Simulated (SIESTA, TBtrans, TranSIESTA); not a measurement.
# Green-function transport: 11 atomic layers of Si(001), Si-terminated, between Al(100) leads (relaxed at zero bias, lead layers held), part 2 of 3

A study of how the conductance of 11 atomic layers of Si(001), Si-terminated, between Al(100) leads (relaxed at zero bias, lead layers held) changes with the level of theory. The current runs along the third cell vector; the first and last atoms are layers of the leads.

SIESTA 5.4.2, TranSIESTA 5.4.2 and TBtrans 5.4.2; PBE, numerical atomic orbitals (DZP), PseudoDojo norm-conserving files converted to PSML; other levels are named step by step (the session's first sound run).

So far. Step 3 (The electrode): SIESTA lists orbital radii in bohr. The longest on the lead's atoms, 7.97 bohr, is 4.22 Å, so two such orbitals overlap up to 8.43 Å; the nearest atoms of layers two apart are 10.30 Å apart. The projectors of the pseudopotentials let the Hamiltonian reach a little farther than the overlap. Step 4 (Self-consistent junction, 0 V): The open region is not held to a fixed charge; it ends 0.017 electron under neutrality, which is small.

**5. T(E) at 0 V**

This step: PBE, numerical atomic orbitals (DZP), PseudoDojo norm-conserving files converted to PSML; open system by non-equilibrium Green functions (TBtrans 5.4.2).

T(E) comes from the Green function of the saved Hamiltonian with both leads attached, energy by energy.

Input file TBT.fdf:

```
TS.Voltage 0 eV
%block TBT.k
  12 0 0 0.0
  0 12 0 0.0
  0 0 1 0.0
%endblock TBT.k
%block TBT.Contour.line
  from -0.62 eV to 0.62 eV
  delta 0.04 eV
  method mid-rule
%endblock TBT.Contour.line
TBT.T.Bulk true
TBT.DOS.Gf true
TBT.T.Eig 0
TBT.Elecs.Eta 0.0001 eV
%include DEV.fdf
```

Command:

```sh
> OMP_NUM_THREADS=1 mpirun -n 4 tbtrans TBT.fdf > dzp.tbt0.out
```

Wall time 78 s (4 MPI ranks of Arm Neoverse V2, shared host); peak memory 0.26 GiB.

Numbers from this step:

| Property | Result |
| --- | --- |
| transmission at the Fermi level | 0.06124 |
| open channels of the lead | 3.173 |
| conductance | 0.06199 G₀ |
| conductance per area | 2.94e13 S/m² |
| thermopower | -8.320 μV/K |

One spin. Transmission against energy, zero at the Fermi level:

```csv
energy (eV),transmission
-0.600,0.115
-0.560,0.0949
-0.520,0.0802
-0.480,0.0659
-0.440,0.0600
-0.400,0.0585
-0.360,0.0505
-0.320,0.0493
-0.280,0.0455
-0.240,0.0541
-0.200,0.0514
-0.160,0.0516
-0.120,0.0531
-0.080,0.0588
-0.040,0.0591
0.000,0.0612
0.040,0.0649
0.080,0.0675
0.120,0.0785
0.160,0.0687
0.200,0.0706
0.240,0.0784
0.280,0.105
0.320,0.114
0.360,0.105
0.400,0.0983
0.440,0.114
0.480,0.116
0.520,0.142
0.560,0.164
0.600,0.178
```

At the mean Fermi level; k in fractions of b1, b2. Transmission by k, the first 40 of 74 rows:

```csv
k1,k2,weight,t
-0.4167,0,0.01389,0.02156
-0.3333,0,0.01389,0.1399
-0.25,0,0.01389,0.08518
-0.1667,0,0.01389,0.1428
-0.08333,0,0.01389,0.7318
0,0,0.006944,1.438
0.5,0,0.006944,5.01e-6
-0.4167,0.08333,0.01389,0.003235
-0.3333,0.08333,0.01389,0.01979
-0.25,0.08333,0.01389,0.005679
-0.1667,0.08333,0.01389,0.01349
-0.08333,0.08333,0.01389,0.1545
0,0.08333,0.01389,0.6491
0.08333,0.08333,0.01389,0.1545
0.1667,0.08333,0.01389,0.01349
0.25,0.08333,0.01389,0.005679
0.3333,0.08333,0.01389,0.01979
0.4167,0.08333,0.01389,0.003235
0.5,0.08333,0.01389,0.001536
-0.4167,0.1667,0.01389,0.002881
-0.3333,0.1667,0.01389,0.002884
-0.25,0.1667,0.01389,0.01004
-0.1667,0.1667,0.01389,0.02088
-0.08333,0.1667,0.01389,0.01332
0,0.1667,0.01389,0.128
0.08333,0.1667,0.01389,0.01332
0.1667,0.1667,0.01389,0.02088
0.25,0.1667,0.01389,0.01004
0.3333,0.1667,0.01389,0.002884
0.4167,0.1667,0.01389,0.002881
0.5,0.1667,0.01389,0.002085
-0.4167,0.25,0.01389,0.01641
-0.3333,0.25,0.01389,0.02785
-0.25,0.25,0.01389,0.02268
-0.1667,0.25,0.01389,0.01116
-0.08333,0.25,0.01389,0.005333
0,0.25,0.01389,0.0789
0.08333,0.25,0.01389,0.005333
0.1667,0.25,0.01389,0.01116
0.25,0.25,0.01389,0.02268
```

Mulliken DOS an atom, one spin over height of the atomic layer and energy from the Fermi level.

Values in states/eV, 22 rows by 16 columns, each cell a mean:
```
0.173 0.203 0.193 0.157 0.105 0.087 0.084 0.089 0.083 0.087 0.105 0.157 0.193 0.198 0.186 0.164
0.176 0.206 0.203 0.161 0.099 0.082 0.076 0.077 0.076 0.081 0.099 0.161 0.204 0.201 0.189 0.167
0.175 0.222 0.253 0.196 0.095 0.078 0.071 0.062 0.079 0.087 0.114 0.230 0.274 0.244 0.214 0.186
0.175 0.218 0.238 0.187 0.096 0.085 0.080 0.063 0.083 0.084 0.101 0.192 0.242 0.213 0.188 0.167
0.179 0.222 0.235 0.184 0.095 0.072 0.065 0.064 0.064 0.073 0.095 0.182 0.236 0.214 0.189 0.165
0.195 0.240 0.246 0.204 0.110 0.085 0.083 0.081 0.085 0.089 0.122 0.221 0.261 0.247 0.217 0.188
0.182 0.217 0.200 0.169 0.100 0.072 0.065 0.068 0.066 0.074 0.106 0.177 0.207 0.221 0.200 0.170
0.170 0.190 0.172 0.134 0.076 0.054 0.047 0.045 0.048 0.058 0.087 0.147 0.181 0.200 0.188 0.163
0.173 0.191 0.173 0.129 0.071 0.052 0.049 0.046 0.046 0.067 0.108 0.167 0.193 0.220 0.205 0.175
0.186 0.206 0.202 0.147 0.071 0.052 0.047 0.044 0.046 0.059 0.088 0.158 0.203 0.218 0.212 0.188
0.168 0.185 0.166 0.123 0.069 0.051 0.045 0.040 0.045 0.050 0.070 0.122 0.166 0.180 0.186 0.169
0.175 0.190 0.166 0.121 0.069 0.049 0.043 0.038 0.043 0.050 0.070 0.121 0.164 0.182 0.191 0.174
0.182 0.201 0.175 0.125 0.069 0.048 0.041 0.035 0.041 0.049 0.069 0.128 0.176 0.194 0.204 0.186
0.172 0.198 0.181 0.126 0.066 0.045 0.037 0.032 0.037 0.045 0.065 0.132 0.189 0.198 0.198 0.173
0.171 0.198 0.180 0.124 0.063 0.043 0.033 0.029 0.034 0.043 0.063 0.125 0.181 0.195 0.192 0.162
0.169 0.196 0.182 0.124 0.062 0.042 0.032 0.027 0.032 0.042 0.061 0.126 0.184 0.193 0.186 0.153
0.168 0.189 0.174 0.117 0.061 0.041 0.031 0.027 0.031 0.040 0.060 0.120 0.177 0.186 0.181 0.147
0.169 0.183 0.162 0.107 0.061 0.041 0.032 0.028 0.031 0.040 0.060 0.106 0.159 0.178 0.187 0.156
0.166 0.183 0.165 0.111 0.063 0.043 0.034 0.030 0.034 0.043 0.062 0.106 0.161 0.184 0.196 0.161
0.166 0.183 0.168 0.113 0.066 0.046 0.038 0.034 0.038 0.046 0.065 0.111 0.165 0.179 0.182 0.144
0.170 0.182 0.169 0.115 0.072 0.052 0.045 0.041 0.044 0.051 0.069 0.109 0.161 0.175 0.183 0.152
0.175 0.189 0.178 0.121 0.075 0.055 0.048 0.043 0.047 0.054 0.072 0.112 0.166 0.177 0.187 0.155
```
Columns: height of the atomic layer (Å) from 8.99 to 30.9 (not evenly spaced); rows upwards: energy from the Fermi level (eV) from -0.6 to 0.6.

One spin. Table of open channels of the lead by energy, zero at the Fermi level:

energy (eV), open channels of the lead and a bar from the least value:
```
   -0.600       3.06 ###
   -0.560       3.01 
   -0.520       3.01 
   -0.480       3.01 
   -0.440       3.01 
   -0.400       3.06 ###
   -0.360       3.12 #####
   -0.320       3.14 ######
   -0.280       3.14 ######
   -0.240       3.20 #########
   -0.200       3.26 ###########
   -0.160       3.26 ###########
   -0.120       3.26 ###########
   -0.080       3.31 ##############
   -0.040       3.31 ##############
    0.000       3.17 ########
    0.040       3.23 ##########
    0.080       3.23 ##########
    0.120       3.17 ########
    0.160       3.13 ######
    0.200       3.13 ######
    0.240       3.13 ######
    0.280       3.19 ########
    0.320       3.35 ################
    0.360       3.35 ################
    0.400       3.35 ################
    0.440       3.30 #############
    0.480       3.33 ###############
    0.520       3.55 #########################
    0.560       3.55 #########################
    0.600       3.66 ##############################
```

One spin; device region. Table of density of states, device by energy, zero at the Fermi level; read off at these points:

```
energy (eV)  density of states, device (states/eV)
     -0.600                                   2.75
     -0.560                                   2.71
     -0.480                                   2.59
     -0.440                                   2.60
     -0.360                                   2.54
     -0.320                                   2.60
     -0.240                                   2.74
     -0.200                                   2.75
     -0.160                                   2.75
     -0.120                                   2.92
     -0.080                                   2.89
     -0.040                                   2.80
      0.000                                   2.69
      0.040                                   2.74
      0.080                                   3.11
      0.120                                   3.35
      0.160                                   2.73
      0.200                                   2.89
      0.240                                   3.00
      0.320                                   3.77
      0.360                                   3.35
      0.440                                   3.59
      0.480                                   3.70
      0.560                                   3.16
      0.600                                   3.20
```

The conductance is 0.0620 G0. The thermopower is negative, since T(E) rises through the Fermi level. By hand: With G0 = 2e²/h = 77.48 µS, G = 0.0620 × 77.48 µS = 4.80 µS, a resistance of 208 kΩ a cell. Mott's formula S = −(π²k²T/3e) d ln T/dE has the factor 7.33 µV/K × eV at 300 K; T(−0.05 eV) = 0.05898 and T(+0.05 eV) = 0.06556 give a slope of 1.06 per eV and S ≈ -7.75 µV/K, against -8.32 from the full integral. Per area that is a resistance of 0.0340 Ω µm².

**6. Self-consistent junction, 0 V, case periodic cell**

This step: PBE, numerical atomic orbitals (DZP), PseudoDojo norm-conserving files converted to PSML; periodic run of the junction (SIESTA 5.4.2).

Changed here: periodic cell. A periodic run needs no contour and no self-energies in its cycle; at zero bias it agrees with the open one where the leads screen well.

Input file DEV.fdf:

```
SystemLabel DEV
NumberOfAtoms 37
NumberOfSpecies 2
%block ChemicalSpeciesLabel
  1 13 Al
  2 14 Si
%endblock ChemicalSpeciesLabel
LatticeConstant 1.0 Ang
%block LatticeVectors
  4.040000 0.000000 0.000000
  0.000000 4.040000 0.000000
  0.000000 0.000000 39.959286
%endblock LatticeVectors
AtomicCoordinatesFormat Ang
%block AtomicCoordinatesAndAtomicSpecies
  0.000000 0.000000 1.010000 1
  2.020000 2.020000 1.010000 1
  2.020000 0.000000 3.030000 1
  0.000000 2.020000 3.030000 1
  0.000000 0.000000 5.050000 1
  2.020000 2.020000 5.050000 1
  2.020000 0.000000 7.070000 1
  0.000000 2.020000 7.070000 1
  0.000000 0.000000 8.937206 1
  2.020000 2.020000 9.034995 1
  2.020000 0.000000 10.894700 1
  0.000000 2.020000 10.996554 1
  0.000000 0.000000 12.573958 2
  2.020000 0.000000 13.850540 2
  2.020000 2.020000 15.120560 2
  0.000000 2.020000 16.401065 2
  0.000000 0.000000 17.687653 2
  2.020000 0.000000 18.969714 2
  2.020000 2.020000 20.251693 2
  0.000000 2.020000 21.538147 2
  0.000000 0.000000 22.818773 2
  2.020000 0.000000 24.089520 2
  2.020000 2.020000 25.367632 2
  2.020000 0.000000 27.046641 1
  0.000000 2.020000 26.945319 1
  0.000000 0.000000 28.913226 1
  2.020000 2.020000 29.014100 1
  2.020000 0.000000 30.896952 1
  0.000000 2.020000 30.926674 1
  0.000000 0.000000 32.889286 1
  2.020000 2.020000 32.889286 1
  2.020000 0.000000 34.909286 1
  0.000000 2.020000 34.909286 1
  0.000000 0.000000 36.929286 1
  2.020000 2.020000 36.929286 1
  2.020000 0.000000 38.949286 1
  0.000000 2.020000 38.949286 1
%endblock AtomicCoordinatesAndAtomicSpecies
XC.Functional GGA
XC.Authors PBE
PAO.BasisSize DZP
PAO.EnergyShift 0.01 Ry
PAO.SplitNorm 0.15
Mesh.Cutoff 250 Ry
ElectronicTemperature 300 K
Spin non-polarized
MaxSCFIterations 200
SCF.MustConverge true
SCF.DM.Tolerance 0.0001
SCF.H.Tolerance 0.001 eV
SCF.Mixer.Method Pulay
SCF.Mixer.Weight 0.05
SCF.Mixer.History 10
WriteMullikenPop 1
%block kgrid.MonkhorstPack
  6 0 0 0.0
  0 6 0 0.0
  0 0 2 0.0
%endblock kgrid.MonkhorstPack
%block TS.Elecs
  Left
  Right
%endblock TS.Elecs
%block TS.Elec.Left
  HS ELEC.TSHS
  DM-init bulk
  chemical-potential Left
  semi-inf-direction -A3
  electrode-position 1
  bulk true
  Eta 0.0001 eV
  Out-of-core true
  tbt.Out-of-core false
%endblock TS.Elec.Left
%block TS.Elec.Right
  HS ELEC.TSHS
  DM-init bulk
  chemical-potential Right
  semi-inf-direction +A3
  electrode-position end -1
  bulk true
  Eta 0.0001 eV
  Out-of-core true
  tbt.Out-of-core false
%endblock TS.Elec.Right
%block TS.ChemPots
  Left
  Right
%endblock TS.ChemPots
%block TS.ChemPot.Left
  mu V/2
  contour.eq
    begin
      C-Left
      T-Left
    end
%endblock TS.ChemPot.Left
%block TS.Contour.C-Left
  part circle
  from -30.0 eV + V/2 to -10 kT + V/2
  points 25
  method g-legendre
%endblock TS.Contour.C-Left
%block TS.Contour.T-Left
  part tail
  from prev to inf
  points 10
  method g-fermi
%endblock TS.Contour.T-Left
%block TS.ChemPot.Right
  mu -V/2
  contour.eq
    begin
      C-Right
      T-Right
    end
%endblock TS.ChemPot.Right
%block TS.Contour.C-Right
  part circle
  from -30.0 eV - V/2 to -10 kT - V/2
  points 25
  method g-legendre
%endblock TS.Contour.C-Right
%block TS.Contour.T-Right
  part tail
  from prev to inf
  points 10
  method g-fermi
%endblock TS.Contour.T-Right
TS.Elecs.Neglect.Principal true
TS.Contours.Eq.Pole 2.5 eV
%block TS.Contours.nEq
  neq
%endblock TS.Contours.nEq
%block TS.Contour.nEq.neq
  part line
  from -|V|/2 - 5 kT to |V|/2 + 5 kT
  delta 0.02 eV
  method mid-rule
%endblock TS.Contour.nEq.neq
Diag.ParallelOverK true
SaveElectrostaticPotential true
DM.UseSaveDM true
SolutionMethod diagon
TS.HS.Save true
```

Command:

```sh
> OMP_NUM_THREADS=1 mpirun -n 4 siesta DEV.fdf > periodic.scf0.out
```

The job ended after 2.5 min (4 MPI ranks; peak memory 1.7 GiB).

Counted from each run's Fermi level, the end layer's on-site energies lie 0.031 eV from those of the bulk electrode, a small step on average.

**7. T(E) at 0 V, case periodic cell**

This step: PBE, numerical atomic orbitals (DZP), PseudoDojo norm-conserving files converted to PSML; Hamiltonian of the periodic cell between leads' self-energies (TBtrans 5.4.2).

Changes to TBT.fdf since step 5:

```diff
@@ -1,2 +1,3 @@
 TS.Voltage 0 eV
+TBT.HS DEV.TSHS
 %block TBT.k
```

Command:

```sh
> OMP_NUM_THREADS=1 mpirun -n 4 tbtrans TBT.fdf > periodic.tbt0.out
```

It took 77 s on 4 MPI ranks; peak memory 0.27 GiB.

One spin. Transmission against energy, zero at the Fermi level:

energy (eV), transmission and a bar from the least value:
```
   -0.600      0.119 ################
   -0.560      0.091 ##########
   -0.520      0.075 ######
   -0.480      0.066 ####
   -0.440      0.064 ####
   -0.400      0.052 #
   -0.360      0.049 #
   -0.320      0.054 ##
   -0.280      0.045 
   -0.240      0.059 ###
   -0.200      0.052 #
   -0.160      0.051 #
   -0.120      0.052 #
   -0.080      0.060 ###
   -0.040      0.060 ###
    0.000      0.062 ####
    0.040      0.066 ####
    0.080      0.067 #####
    0.120      0.073 ######
    0.160      0.067 #####
    0.200      0.076 #######
    0.240      0.080 ########
    0.280      0.112 ###############
    0.320      0.116 ###############
    0.360      0.128 ##################
    0.400      0.100 ############
    0.440      0.128 ##################
    0.480      0.119 ################
    0.520      0.149 ######################
    0.560      0.171 ###########################
    0.600      0.184 ##############################
```

The conductance is 0.0625 G0, 0.86 % over that of the case PBE, DZP. Per area that is a resistance of 0.0337 Ω µm².

**8. Self-consistent junction, 0 V, case basis SZP, periodic cell**

This step: PBE, numerical atomic orbitals (SZP), PseudoDojo norm-conserving files converted to PSML; periodic run of the junction (SIESTA 5.4.2).

Changed here: basis SZP, periodic cell. A smaller basis is cheaper as a rule and a larger one more complete; the conductance shows what that is worth. The electrode was run again at this level first.

Changes to DEV.fdf since step 6:

```diff
@@ -55,3 +55,3 @@
 XC.Authors PBE
-PAO.BasisSize DZP
+PAO.BasisSize SZP
 PAO.EnergyShift 0.01 Ry
```

Command:

```sh
> OMP_NUM_THREADS=1 mpirun -n 4 siesta DEV.fdf > szp.scf0.out
```

It took 80 s on 4 MPI ranks; peak memory 1.4 GiB.

Counted from each run's Fermi level, the end layer's on-site energies lie 0.033 eV from those of the bulk electrode, a small step on average. The largest force on an atom between the electrode layers is 0.32 eV/Å.

**9. T(E) at 0 V, case basis SZP, periodic cell**

This step: PBE, numerical atomic orbitals (SZP), PseudoDojo norm-conserving files converted to PSML; Hamiltonian of the periodic cell between leads' self-energies (TBtrans 5.4.2).

TBT.fdf is that of step 7.

Command:

```sh
> OMP_NUM_THREADS=1 mpirun -n 4 tbtrans TBT.fdf > szp.tbt0.out
```

Elapsed: 27 s, on 4 MPI ranks; peak memory 0.27 GiB.

One spin. Transmission against energy, zero at the Fermi level:

| energy (eV) | transmission |
| --- | --- |
| -0.600 | 0.0977 |
| -0.560 | 0.0745 |
| -0.480 | 0.0528 |
| -0.440 | 0.0485 |
| -0.360 | 0.0346 |
| -0.320 | 0.0344 |
| -0.240 | 0.0351 |
| -0.200 | 0.0414 |
| -0.160 | 0.0369 |
| -0.080 | 0.0495 |
| -0.040 | 0.0504 |
| 0.000 | 0.0487 |
| 0.040 | 0.0495 |
| 0.080 | 0.0560 |
| 0.160 | 0.0585 |
| 0.200 | 0.0589 |
| 0.240 | 0.0615 |
| 0.320 | 0.0798 |
| 0.360 | 0.100 |
| 0.440 | 0.0905 |
| 0.480 | 0.0973 |
| 0.560 | 0.137 |
| 0.600 | 0.155 |

The conductance is 0.0498 G0, 20 % under that of the case PBE, DZP. Per area that is a resistance of 0.0423 Ω µm².

**10. Self-consistent junction, 0 V, case functional LDA, periodic cell**

This step: LDA, numerical atomic orbitals (DZP), PseudoDojo norm-conserving files converted to PSML; periodic run of the junction (SIESTA 5.4.2).

Changed here: functional LDA, periodic cell. The functional moves the levels of the channel against the Fermi level. The electrode was run again at this level first.

Changes to DEV.fdf since step 8:

```diff
@@ -53,5 +53,5 @@
 %endblock AtomicCoordinatesAndAtomicSpecies
-XC.Functional GGA
-XC.Authors PBE
-PAO.BasisSize SZP
+XC.Functional LDA
+XC.Authors PW92
+PAO.BasisSize DZP
 PAO.EnergyShift 0.01 Ry
```

Command:

```sh
> OMP_NUM_THREADS=1 mpirun -n 4 siesta DEV.fdf > lda.scf0.out
```

Elapsed: 2.6 min, on 4 MPI ranks; peak memory 1.7 GiB.

Counted from each run's Fermi level, the end layer's on-site energies lie 0.039 eV from those of the bulk electrode, a small step on average.

**11. T(E) at 0 V, case functional LDA, periodic cell**

This step: LDA, numerical atomic orbitals (DZP), PseudoDojo norm-conserving files converted to PSML; Hamiltonian of the periodic cell between leads' self-energies (TBtrans 5.4.2).

TBT.fdf is that of step 9.

Command:

```sh
> OMP_NUM_THREADS=1 mpirun -n 4 tbtrans TBT.fdf > lda.tbt0.out
```

The job ended after 72 s (4 MPI ranks; peak memory 0.28 GiB).

One spin. Transmission against energy, zero at the Fermi level:

| energy (eV) | transmission |
| --- | --- |
| -0.600 | 0.128 |
| -0.560 | 0.120 |
| -0.520 | 0.0900 |
| -0.480 | 0.0758 |
| -0.440 | 0.0749 |
| -0.400 | 0.0649 |
| -0.360 | 0.0622 |
| -0.320 | 0.0695 |
| -0.280 | 0.0700 |
| -0.240 | 0.0628 |
| -0.200 | 0.0609 |
| -0.160 | 0.0607 |
| -0.120 | 0.0698 |
| -0.080 | 0.0693 |
| -0.040 | 0.0692 |
| 0.000 | 0.0717 |
| 0.040 | 0.0745 |
| 0.080 | 0.0748 |
| 0.120 | 0.0918 |
| 0.160 | 0.0800 |
| 0.200 | 0.0944 |
| 0.240 | 0.0971 |
| 0.280 | 0.137 |
| 0.320 | 0.118 |
| 0.360 | 0.108 |
| 0.400 | 0.107 |
| 0.440 | 0.121 |
| 0.480 | 0.176 |
| 0.520 | 0.172 |
| 0.560 | 0.190 |
| 0.600 | 0.204 |

The conductance is 0.0721 G0, 16 % over that of the case PBE, DZP. Per area that is a resistance of 0.0292 Ω µm².

[end of part 2 of 3]

[Logs are printed without paths, hosts, clocks, repeated set-up lines and the standing remarks that a program may print on its own settings, such as how far it seeks lower states.]

[Hosts, paths, dates, database ids (printed as entryN), source tags and the programs' standing remarks are cut or masked in the printed files.]
